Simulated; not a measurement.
# Settings and their price: wurtzite SiC, size series (128 atoms)

The cell holds 128 atoms: 64 Si and 64 C. Cell: a = 12.304 Å, b = 12.304 Å, c = 10.096 Å, α = 90.0°, β = 90.0°, γ = 120.0°. It derives from SiC (wurtzite), repeated 4×4×2. Wurtzite SiC (a = 3.076 Å, c = 5.048 Å), 4 x 4 x 2 conventional cells; every coordinate displaced by a Gaussian of 0.08 Å.

Geometry: as built.

Reference run: Kohn-Sham DFT, PBE, PAW (set soft_2), plane waves, cutoff 420 eV, Γ point, fermi-dirac smearing of 0.05 eV.

* r.m.s. force component: 2.786 eV/Å
* pressure: 10.53 GPa
* gap (highest filled to lowest empty level): 1.777 eV
* SCF cycles: 8
* time: 20 s on 4 threads of Arm Neoverse V2, shared host

**Question.** The same geometry is run again with each of these changes. How far do the results move, and how long does each run take?
- cutoff 300 eV
- k-mesh 2×2×2
- accuracy high
- functional r2SCAN (500 eV)
- charge +1 (smearing 0.025 eV, spin polarised)
- support functions high

Differences are against the plane-wave reference (Kohn-Sham DFT, PBE, PAW (set soft_2), plane waves), whose r.m.s. force component is 2.79 eV/Å. Energies are set beside the reference only for runs with its functional, potentials and electron count. The program adds a Pulay correction for the finite basis to its stress, so pressure follows the cutoff otherwise than in a code without one. Times are for 4 threads of Arm Neoverse V2, shared host. The reference's time includes ELF and grids, which some other runs skip.

```csv
run,"Δ force, r.m.s. (meV/Å)",share of r.m.s. force (%),Δ energy (meV/atom),Δ pressure (GPa),Δ gap (eV),cycles,time,host memory (GiB)
reference,-,-,-,-,-,8,20 s,1.8
cutoff 300 eV,35.9,1.29,73.6,0.297,-0.001,8,12 s,1.2
k-mesh 2×2×2,58.1,2.09,-31.2,-0.251,-0.143,8,3.2 min,6.6
accuracy high,0.005,2.0e-4,0,0,0,10,22 s,1.8
functional r2SCAN (500 eV),84.9,3.05,-,-3.39,0.346,8,43 s,3.6
"charge +1 (smearing 0.025 eV, spin polarised)",72.4,2.60,-,-,-,18,42 s,2.8
support functions high,0.52,0.0187,-1.79,-0.0122,3.0e-4,13,5.1 min,6.0
```

The change to functional r2SCAN (500 eV) moves the forces by 85 meV/Å r.m.s. (3.0 %). Among numerical settings the force difference runs from 0.005 meV/Å (accuracy high) to 58 meV/Å (k-mesh 2×2×2). The tighter setting k-mesh 2×2×2 moves forces by 2.1 %, so the reference isn't converged in that respect. At 128 atoms the run with support functions high takes roughly 15 times the time of plane waves (whose run also made extra analyses, so the like-for-like ratio is larger), in 13 SCF cycles against 8. Differences between support functions and plane waves include what basis error the plane-wave run still has. 

[Logs are printed without paths, hosts, clocks, repeated set-up lines and the standing remarks that a program may print on its own settings, such as how far it seeks lower states.]

[Hosts, paths, dates, database ids (printed as entryN), source tags and the programs' standing remarks are cut or masked in the printed files.]
